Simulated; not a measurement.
# From contact to tunnelling in a linear Cs chain, part 2 of 4

How fast does the current decay across a gap in a linear Cs chain?

DFT PBE, plane waves, PAW; relaxation of a chain's period (the session's first sound run).

So far. Step 2 (The relaxed wire): The cell's length comes to 4.965 Å with no moment.

## Step 3: The perfect wire

This step: DFT PBE, plane waves, PAW; channels and complex bands of a perfect chain.

At the relaxed period the Bloch states of the perfect chain are found at each energy: those that move forward count the open channels, and those that decay describe how a disturbance dies away inside the wire itself. An energy step of 0.035 eV is under the 0.039 eV that the program asks for its thermal average at 300 K.

input.yaml reads:

```yaml
crystal:
  lattice:
    - [12.0, 0.0, 0.0]
    - [0.0, 12.0, 0.0]
    - [0.0, 0.0, 4.9648526086]
  atoms:
    - { symbol: Cs, position: [0.5, 0.5, 0.0] }
kpoints:
  mp_grid: { grid: [1, 1, 17] }
scf:
  occupations: { method: fermi_dirac, width: 0.05 }
hamiltonian:
  xc: pbe
output:
  transmission:
    e_range: [-2, 2]
    de: 0.035
    kmesh: [1, 1]
    reduced_basis: true
    leads: [[0, 0]]
```

Launch:

```bash
$ dft run input.yaml --threads 8 --pin off --max-ram 16384MiB --backend cpu --events-out ev --progress --plain --runs-dir out
```

Numbers of over 12 decimals in the logs are rounded to 6 here.

The program printed:

```text
[...]
Crystal: 1 atoms, lattice volume = 714.939 Å³
Basis set: ecut = 420 eV, 13961 PW (Γ)
Bands: 9, of which v1, the nominal top of the filled ones, is band 5 counted from 1 (4 counted from 0)
Symmetry: 16 space group operations
[...]
k-points: 9 of 17
[...]
SCF iter   1: F=—  HF=-5670.394695 eV  |F-HF|=—  |Δ(HF+E_count)|=         —  Δρ=2.06e-4  dr2=9.99e-4  ethr=1.77e-3  ⟨swp⟩=7.8  Hψ=782  notcnv=0
[...]
SCF iter  10: F=-5670.399732 eV  HF=-5670.399732 eV  |F-HF|=7.28e-10  |Δ(HF+E_count)|=   2.43e-7  Δρ=3.41e-7  dr2=1.12e-9  ethr=1.11e-9  ⟨swp⟩=2.2  Hψ=287  notcnv=0
SCF 1 converged in 10 iterations: F = -5670.399732 eV  dr2 = 1.12e-9
[...]
transmission: 7 of 42 steps passed
transmission: 14 of 42 steps passed
[...]
transmission: 42 of 42 steps passed
SCF converged after 10 iterations
Free energy (F): -5670.399732 eV
[...]
Internal energy: -5670.391497 eV  (E = F + TS)
E sigma→0 (E₀):  -5670.395615 eV
Entropy (-TS):   -0.008236 eV (-8.236 meV/atom)
Fermi energy:    -1.390820 eV
[...]
--- Band table (eV; the first three rows and the last of 9) ---
[...]
--- Transmission ---
  basis      : 1265 plane waves across, 7 finite elements along
  points     : 1, standing for a mesh of 1 x 1
  filling    : by the input's occupations and mesh, since the crystals that have channels conduct as metals do. If one of these is a semiconductor, that mesh has misplaced its level
  energies   : 115 from -2.000000 to 1.990000 eV about the Fermi level, 0.035000 eV apart; the leads are filled to 0.000000 eV, and channels, transmission and decay are at -0.005000 eV
  crystal 0  : Cs1, at the sites [0, 0], period 4.9649 Å: whole cells are its period
    offset         : up to 0.0000 Å between an atom of the period and one for which it stands
    filled         : 8.6 meV under the level at which it is neutral
    channels       : 1.000000e0 a spin
    conductance    : 5.3806e13 S/m² at 300 K; may be off by some 0.0 % by where its bands' edges are placed, 0.0 % from the distance to neutral
```

Run time: 29 s. Hardware: 8 threads of Arm Neoverse V2, shared host; peak memory 1.6 GiB.

This step gave:

| Property | Result |
| --- | --- |
| energy at zero smearing | -5670.3956 eV |
| channels at the energy nearest the Fermi level, one spin | 1 |
| conductance of the lead as this run defines it | 1.0000 G₀ |
| band gap | 0 eV |

Table of open channels of the lead, one spin by energy, zero at the Fermi level:

energy (eV), open channels of the lead, one spin and a bar:
```
    -2.00       0.00 
    -1.90       0.00 
    -1.79       0.00 
    -1.69       0.00 
    -1.58       0.00 
    -1.48       0.00 
    -1.37       0.00 
    -1.23       0.00 
    -1.12       0.00 
    -1.02       0.00 
    -0.92       0.00 
    -0.81       0.00 
    -0.70       0.00 
    -0.60       0.00 
    -0.49       1.00 ########
    -0.39       1.00 ########
    -0.28       1.00 ########
    -0.18       1.00 ########
    -0.07       1.00 ########
    -0.01       1.00 ########
     0.07       1.00 ########
     0.17       1.00 ########
     0.28       1.00 ########
     0.38       1.00 ########
     0.48       1.00 ########
     0.59       1.00 ########
     0.69       1.00 ########
     0.80       1.00 ########
     0.91       1.00 ########
     1.01       1.00 ########
     1.11       1.00 ########
     1.22       3.00 ######################
     1.36       2.00 ###############
     1.47       2.00 ###############
     1.57       3.00 ######################
     1.68       3.00 ######################
     1.78       4.00 ##############################
     1.89       4.00 ##############################
     1.99       2.00 ###############
```

The slowest values at each energy, most degenerate partners merged, listed up to 1.5 1/Å. The Im kz of the slowest decaying states by energy, zero at the Fermi level:

| energy (eV) | decay 1 (Å⁻¹) | decay 2 (Å⁻¹) | decay 3 (Å⁻¹) | decay 4 (Å⁻¹) |
| --- | --- | --- | --- | --- |
| -2.000 | 0.437 | 0.811 | 0.833 | 0.976 |
| -1.790 | 0.409 | 0.791 | 0.802 | 0.947 |
| -1.615 | 0.383 | 0.774 | 0.775 | 0.921 |
| -1.405 | 0.348 | 0.741 | 0.753 | 0.890 |
| -1.195 | 0.306 | 0.707 | 0.730 | 0.858 |
| -0.985 | 0.255 | 0.672 | 0.707 | 0.825 |
| -0.810 | 0.199 | 0.641 | 0.686 | 0.796 |
| -0.600 | 0.0833 | 0.604 | 0.660 | 0.759 |
| -0.390 | 0.565 | 0.632 | 0.721 | 0.748 |
| -0.215 | 0.531 | 0.607 | 0.687 | 0.714 |
| -0.005 | 0.489 | 0.574 | 0.644 | 0.669 |
| 0.205 | 0.445 | 0.539 | 0.598 | 0.620 |
| 0.415 | 0.397 | 0.499 | 0.548 | 0.566 |
| 0.590 | 0.353 | 0.461 | 0.502 | 0.513 |
| 0.800 | 0.293 | 0.406 | 0.437 | 0.439 |
| 1.010 | 0.218 | 0.329 | 0.330 | 0.366 |
| 1.185 | 0.119 | 0.125 | 0.211 | 0.290 |
| 1.395 | 0.151 | 0.218 | 0.309 | 0.482 |
| 1.605 | 0.173 | 0.276 | 0.421 | 0.629 |
| 1.815 | 0.284 | 0.349 | 0.583 | 0.602 |

By hand: the program gives 5.3806 × 10^13 S/m² over the cell's cross-section of 144.00 Å² = 1.440 × 10^-18 m², so one cell conducts 7.748 × 10^-5 S. Divided by G0 = 2e²/h = 7.748 × 10^-5 S this is 1.00 G0, a resistance of 12.9 kΩ.

At the computed energy nearest the Fermi level there are 1 channel a spin, and the thermal average gives 1.000 G₀.

## Step 4: The open system, stretch of the bond -0.2 Å, k-mesh 1×1×3

This step: DFT PBE, plane waves, PAW; transmission of a junction in a chain.

System of this step: linear Cs chain. The cell holds 12 atoms: 12 Cs. Cell: a = 12.000 Å, b = 12.000 Å, c = 59.378 Å, α = 90.0°, β = 90.0°, γ = 90.0°. Vacuum lies along a and b. The structure's axis is c.

The cell is now read as a scatterer between two semi-infinite leads, named by two sites one period apart. The scattering states in its self-consistent potential are matched to the leads' states at each energy. One point across is taken, as for a wire in vacuum.

input.yaml reads:

```yaml
crystal:
  lattice:
    - [12.0, 0.0, 0.0]
    - [0.0, 12.0, 0.0]
    - [0.0, 0.0, 59.3782313029]
  atoms:
    - { symbol: Cs, position: [0.5, 0.5, 0.0] }
    - { symbol: Cs, position: [0.5, 0.5, 0.08361402] }
    - { symbol: Cs, position: [0.5, 0.5, 0.16722804] }
    - { symbol: Cs, position: [0.5, 0.5, 0.250842059] }
    - { symbol: Cs, position: [0.5, 0.5, 0.334456079] }
    - { symbol: Cs, position: [0.5, 0.5, 0.418070099] }
    - { symbol: Cs, position: [0.5, 0.5, 0.498315881] }
    - { symbol: Cs, position: [0.5, 0.5, 0.581929901] }
    - { symbol: Cs, position: [0.5, 0.5, 0.665543921] }
    - { symbol: Cs, position: [0.5, 0.5, 0.749157941] }
    - { symbol: Cs, position: [0.5, 0.5, 0.83277196] }
    - { symbol: Cs, position: [0.5, 0.5, 0.91638598] }
kpoints:
  mp_grid: { grid: [1, 1, 3] }
scf:
  occupations: { method: fermi_dirac, width: 0.05 }
hamiltonian:
  xc: pbe
output:
  transmission:
    e_range: [-2, 2]
    de: 0.035
    kmesh: [1, 1]
    reduced_basis: true
    leads: [[11, 0]]
  dos: { projected: true, e_range: [-4, 3] }
  write_potential: true
  write_density: true
  volumetric_format: npy
```

The program printed:

```text
[...]
Crystal: 12 atoms, lattice volume = 8550.465 Å³
Basis set: ecut = 420 eV, 166975 PW (Γ)
Bands: 66, of which v1, the nominal top of the filled ones, is band 54 counted from 1 (53 counted from 0)
Symmetry: 16 space group operations
[...]
k-points: 2 of 3
[...]
SCF iter   1: F=—  HF=-68044.753039 eV  |F-HF|=—  |Δ(HF+E_count)|=         —  Δρ=2.11e-4  dr2=1.87e-2  ethr=1.77e-3  ⟨swp⟩=14.0  Hψ=621  notcnv=0
[...]
SCF iter   7: F=-68044.790319 eV  HF=-68044.790319 eV  |F-HF|=1.79e-9  |Δ(HF+E_count)|=   1.67e-8  Δρ=1.48e-7  dr2=6.43e-9  ethr=9.26e-11  ⟨swp⟩=155.0  Hψ=1700  notcnv=0
SCF 1 converged in 7 iterations: F = -68044.790319 eV  dr2 = 6.43e-9
[...]
transmission: 74 of 444 steps passed
transmission: 148 of 444 steps passed
[...]
transmission: 444 of 444 steps passed
WARN: The output density's exchange-correlation potential varies sharply where the density is thin. Do not read a vacuum level from v_tot or v_xc, or from such a field of the output density. On a cell that repeats whose density bears no net charge and no dipole along the vacuum's axis use v_es (v_loc + v_h of the components); under efield.dipole_correction with no amplitude use v_es + v_field, which holds any externa [...]
SCF converged after 7 iterations
Free energy (F): -68044.790319 eV
[...]
Internal energy: -68044.694376 eV  (E = F + TS)
E sigma→0 (E₀):  -68044.742347 eV
Entropy (-TS):   -0.095942 eV (-7.995 meV/atom)
Fermi energy:    -1.376334 eV
[...]
--- Band table (eV) ---
  k-point 0: bands = [... 50 lower, -1.8757, -1.6859, -1.6793, -1.3814, -1.3767, -0.9994, -0.9952, -0.5653, ... 8 higher]
  k-point 1: bands = [... 50 lower, -1.8277, -1.7613, -1.5919, -1.4903, -1.2591, -1.1315, -0.8573, -0.7125, ... 8 higher]
--- Transmission ---
  basis      : 1265 plane waves across, 74 finite elements along
  points     : 1, standing for a mesh of 1 x 1
[...]
crystal 0  : Cs1, at the sites [11, 0], period 4.9649 Å, over 59.58 Å; its Hamiltonian steps by up to 0.2 meV
[...]
filled         : 2.1 meV over the level at which it is neutral
    channels       : 1.000000e0 a spin
[...]
junction   : crystal 0 to crystal 0, -2.48 to 51.93 Å
    transmission   : 9.981876e-1 a spin
    error estimate : 1.518519e-4 a spin from the reduction of the transverse basis, at the most 1.429540e-2 at 1.255000 eV
    conductance    : 5.3708e13 S/m² at 300 K (5.3707e13 on every other energy)
    error estimate : 0.0 % from the energy spacing and 0.0 % from band edges of the leads and from resonances (wavevectors taken as independent; lower de), 0.0 % from the reduction of the transverse basis, 0.0 % from the steps of its leads' Hamiltonians or their offsets (lay more layers), 0.0 % from the distance to neutral
    resistance     : 3.4446e-5 Ω µm² beyond half of each lead's own
```

Elapsed: 5.4 min, on 8 threads; peak memory 8.2 GiB; 13 min of CPU time.

This step gave:

```
energy at zero smearing                                      : -68044.7423 eV
transmission at the energy nearest the Fermi level, one spin : 0.9982
step of the lead's Hamiltonian                               : 0.2 meV
conductance of the junction                                  : 0.9982 G₀
```

The transmission, one spin by energy, zero at the Fermi level:

energy (eV), transmission, one spin and a bar:
```
   -2.000       0.00 
   -1.790       0.00 
   -1.615       0.00 
   -1.405       0.00 
   -1.195       0.00 
   -0.985       0.00 
   -0.810       0.00 
   -0.600       0.00 
   -0.390       0.99 ########
   -0.215       1.00 ########
   -0.005       1.00 ########
    0.205       1.00 ########
    0.415       1.00 ########
    0.590       1.00 ########
    0.800       1.00 ########
    0.870       1.00 ########
    1.010       1.00 ########
    1.185       0.99 ########
    1.255       2.31 ##################
    1.395       1.97 ###############
    1.605       2.96 #######################
    1.815       3.92 ##############################
```

The open channels of the lead, one spin by energy, zero at the Fermi level:

```csv
energy (eV),"open channels of the lead, one spin"
-2.00,0
-1.90,0
-1.79,0
-1.69,0
-1.58,0
-1.48,0
-1.37,0
-1.23,0
-1.12,0
-1.02,0
-0.92,0
-0.81,0
-0.70,0
-0.60,0
-0.49,1
-0.39,1
-0.28,1
-0.18,1
-0.07,1
-0.01,1
0.07,1
0.17,1
0.28,1
0.38,1
0.48,1
0.59,1
0.69,1
0.80,1
0.91,1
1.01,1
1.11,1
1.22,2
1.36,2
1.47,3
1.57,3
1.68,3
1.78,4
1.89,4
1.99,2
```

Projected DOS an atom over height of the atomic layer and energy from the Fermi level. Layers: Cs Cs Cs Cs Cs Cs Cs Cs Cs Cs Cs Cs (hydrogen named only where alone); broadened by a Gaussian of 0.15 eV, since few k-points sample the long cell.

Values in states/eV, 22 rows by 12 columns, each cell a mean:
```
0.15 0.16 0.16 0.16 0.16 0.17 0.17 0.16 0.16 0.16 0.16 0.15
0.46 0.46 0.45 0.45 0.46 0.48 0.48 0.46 0.45 0.45 0.46 0.46
0.59 0.59 0.59 0.58 0.58 0.60 0.60 0.58 0.58 0.59 0.59 0.59
0.65 0.64 0.65 0.66 0.63 0.64 0.64 0.63 0.66 0.65 0.64 0.65
0.74 0.74 0.73 0.75 0.74 0.72 0.72 0.74 0.75 0.73 0.74 0.74
0.86 0.86 0.86 0.84 0.89 0.82 0.82 0.89 0.84 0.86 0.86 0.86
1.09 1.10 1.09 1.09 1.12 1.00 1.00 1.12 1.09 1.09 1.10 1.09
1.54 1.54 1.56 1.57 1.48 1.47 1.47 1.48 1.57 1.56 1.54 1.54
1.04 1.02 1.02 1.01 1.04 1.16 1.16 1.04 1.01 1.02 1.02 1.04
0.13 0.13 0.12 0.13 0.14 0.17 0.17 0.14 0.13 0.12 0.13 0.13
0.00 0.00 0.00 0.00 0.00 0.00 0.00 0.00 0.00 0.00 0.00 0.00
0.00 0.00 0.00 0.00 0.00 0.00 0.00 0.00 0.00 0.00 0.00 0.00
0.00 0.00 0.00 0.00 0.00 0.00 0.00 0.00 0.00 0.00 0.00 0.00
0.00 0.00 0.00 0.00 0.00 0.00 0.00 0.00 0.00 0.00 0.00 0.00
0.00 0.00 0.00 0.00 0.00 0.00 0.00 0.00 0.00 0.00 0.00 0.00
0.00 0.00 0.00 0.00 0.00 0.00 0.00 0.00 0.00 0.00 0.00 0.00
0.00 0.00 0.00 0.00 0.00 0.00 0.00 0.00 0.00 0.00 0.00 0.00
0.00 0.00 0.00 0.00 0.00 0.00 0.00 0.00 0.00 0.00 0.00 0.00
0.00 0.00 0.00 0.00 0.00 0.00 0.00 0.00 0.00 0.00 0.00 0.00
0.00 0.00 0.00 0.00 0.00 0.00 0.00 0.00 0.00 0.00 0.00 0.00
0.00 0.00 0.00 0.00 0.00 0.00 0.00 0.00 0.00 0.00 0.00 0.00
0.00 0.00 0.00 0.00 0.00 0.00 0.00 0.00 0.00 0.00 0.00 0.00
```
Columns: height of the atomic layer (Å) from 4.9e-9 to 54.4; rows upwards: energy from the Fermi level (eV) from -3.98 to 1.47.

By hand: the program gives 5.3708 × 10^13 S/m² over the cell's cross-section of 144.00 Å² = 1.440 × 10^-18 m², so one cell conducts 7.734 × 10^-5 S. Divided by G0 = 2e²/h = 7.748 × 10^-5 S this is 0.998 G0, a resistance of 12.9 kΩ.

The conductance is 0.998 G₀, with 1 channel a spin open in the lead. The lead's Hamiltonian steps by 0.2 meV, which the program lets pass, though it counts in the error estimate.

## Step 5: The open system, stretch of the bond 0.3 Å, k-mesh 1×1×3

The bond is now opened by 0.3 Å, the other bonds kept.

The cell differs from the one that the last finished run ended in (c 59.378 → 59.878 Å).

input.yaml, the sections that differ from step 4:

```yaml
crystal:
  lattice:
    - [12.0, 0.0, 0.0]
    - [0.0, 12.0, 0.0]
    - [0.0, 0.0, 59.8782313029]
  atoms:
    - { symbol: Cs, position: [0.5, 0.5, 0.0] }
    - { symbol: Cs, position: [0.5, 0.5, 0.082915819] }
    - { symbol: Cs, position: [0.5, 0.5, 0.165831639] }
    - { symbol: Cs, position: [0.5, 0.5, 0.248747458] }
    - { symbol: Cs, position: [0.5, 0.5, 0.331663277] }
    - { symbol: Cs, position: [0.5, 0.5, 0.414579097] }
    - { symbol: Cs, position: [0.5, 0.5, 0.502505084] }
    - { symbol: Cs, position: [0.5, 0.5, 0.585420903] }
    - { symbol: Cs, position: [0.5, 0.5, 0.668336723] }
    - { symbol: Cs, position: [0.5, 0.5, 0.751252542] }
    - { symbol: Cs, position: [0.5, 0.5, 0.834168361] }
    - { symbol: Cs, position: [0.5, 0.5, 0.917084181] }
# kpoints, scf, hamiltonian, output: as in step 4
```

The program printed:

```text
[...]
Crystal: 12 atoms, lattice volume = 8622.465 Å³
Basis set: ecut = 420 eV, 168473 PW (Γ)
Bands: 66, of which v1, the nominal top of the filled ones, is band 54 counted from 1 (53 counted from 0)
Symmetry: 16 space group operations
[...]
k-points: 2 of 3
[...]
SCF iter   1: F=—  HF=-68044.750368 eV  |F-HF|=—  |Δ(HF+E_count)|=         —  Δρ=2.07e-4  dr2=2.08e-2  ethr=1.77e-3  ⟨swp⟩=12.0  Hψ=613  notcnv=0
[...]
SCF iter   7: F=-68044.787985 eV  HF=-68044.787985 eV  |F-HF|=8.73e-11  |Δ(HF+E_count)|=   2.33e-7  Δρ=2.79e-7  dr2=1.95e-8  ethr=9.26e-11  ⟨swp⟩=120.5  Hψ=1478  notcnv=0
SCF 1 converged in 7 iterations: F = -68044.787985 eV  dr2 = 1.95e-8
[...]
transmission: 75 of 450 steps passed
transmission: 150 of 450 steps passed
[...]
transmission: 450 of 450 steps passed
[...]
SCF converged after 7 iterations
Free energy (F): -68044.787985 eV
[...]
Internal energy: -68044.690269 eV  (E = F + TS)
E sigma→0 (E₀):  -68044.739127 eV
Entropy (-TS):   -0.097716 eV (-8.143 meV/atom)
Fermi energy:    -1.385310 eV
[...]
--- Band table (eV) ---
  k-point 0: bands = [... 50 lower, -1.8727, -1.6910, -1.6805, -1.3921, -1.3842, -1.0163, -1.0088, -0.5877, ... 8 higher]
  k-point 1: bands = [... 50 lower, -1.8279, -1.7626, -1.5970, -1.4972, -1.2704, -1.1447, -0.8746, -0.7318, ... 8 higher]
--- Transmission ---
  basis      : 1265 plane waves across, 75 finite elements along
  points     : 1, standing for a mesh of 1 x 1
[...]
filled         : 2.0 meV over the level at which it is neutral
    channels       : 1.000000e0 a spin
[...]
junction   : crystal 0 to crystal 0, -2.48 to 52.43 Å
    transmission   : 9.946509e-1 a spin
[...]
conductance    : 5.3513e13 S/m² at 300 K (5.3513e13 on every other energy)
[...]
resistance     : 1.0211e-4 Ω µm² beyond half of each lead's own
```

Elapsed: 4.8 min, on 8 threads; peak memory 8.3 GiB; 12 min of CPU time.

This step gave:

| Property | Result |
| --- | --- |
| energy at zero smearing | -68044.7391 eV |
| transmission at the energy nearest the Fermi level, one spin | 0.9947 |
| conductance of the junction | 0.9946 G₀ |

Transmission, one spin against energy, zero at the Fermi level:

```csv
energy (eV),"transmission, one spin"
-2.000,0
-1.790,0
-1.615,0
-1.405,0
-1.195,0
-0.985,0
-0.810,0
-0.600,0
-0.390,0.970
-0.215,0.989
-0.005,0.995
0.205,0.995
0.415,0.997
0.590,0.998
0.800,0.999
1.010,0.999
1.185,0.981
1.255,2.02
1.395,1.93
1.605,2.93
1.815,3.84
```

Projected DOS an atom over height of the atomic layer and energy from the Fermi level. Layers: Cs Cs Cs Cs Cs Cs Cs Cs Cs Cs Cs Cs (hydrogen named only where alone); broadened by a Gaussian of 0.15 eV, since few k-points sample the long cell.

Ten even steps from '0' (0.00 states/eV) to '9' (1.61 states/eV), each cell a mean:
```
000000000000
222222222222
333333333333
433444433444
444444444444
555555555555
666677666666
999999999999
666655666666
000000000000
000000000000
000000000000
000000000000
000000000000
000000000000
000000000000
000000000000
000000000000
000000000000
000000000000
000000000000
000000000000
```
Columns: height of the atomic layer (Å) from 4.96 to 59.9; rows upwards: energy from the Fermi level (eV) from -3.98 to 1.47.

The conductance is 0.995 G₀, with 1 channel a spin open in the lead. The conductance is 1.00 times that of the last run that gave one. The lead's Hamiltonian steps by 0.2 meV, which the program lets pass, though it counts in the error estimate.

(Continued in part 3 of 4.)

[Logs are printed without paths, hosts, clocks, repeated set-up lines and the standing remarks that a program may print on its own settings, such as how far it seeks lower states.]

[Hosts, paths, dates, database ids (printed as entryN), source tags and the programs' standing remarks are cut or masked in the printed files.]
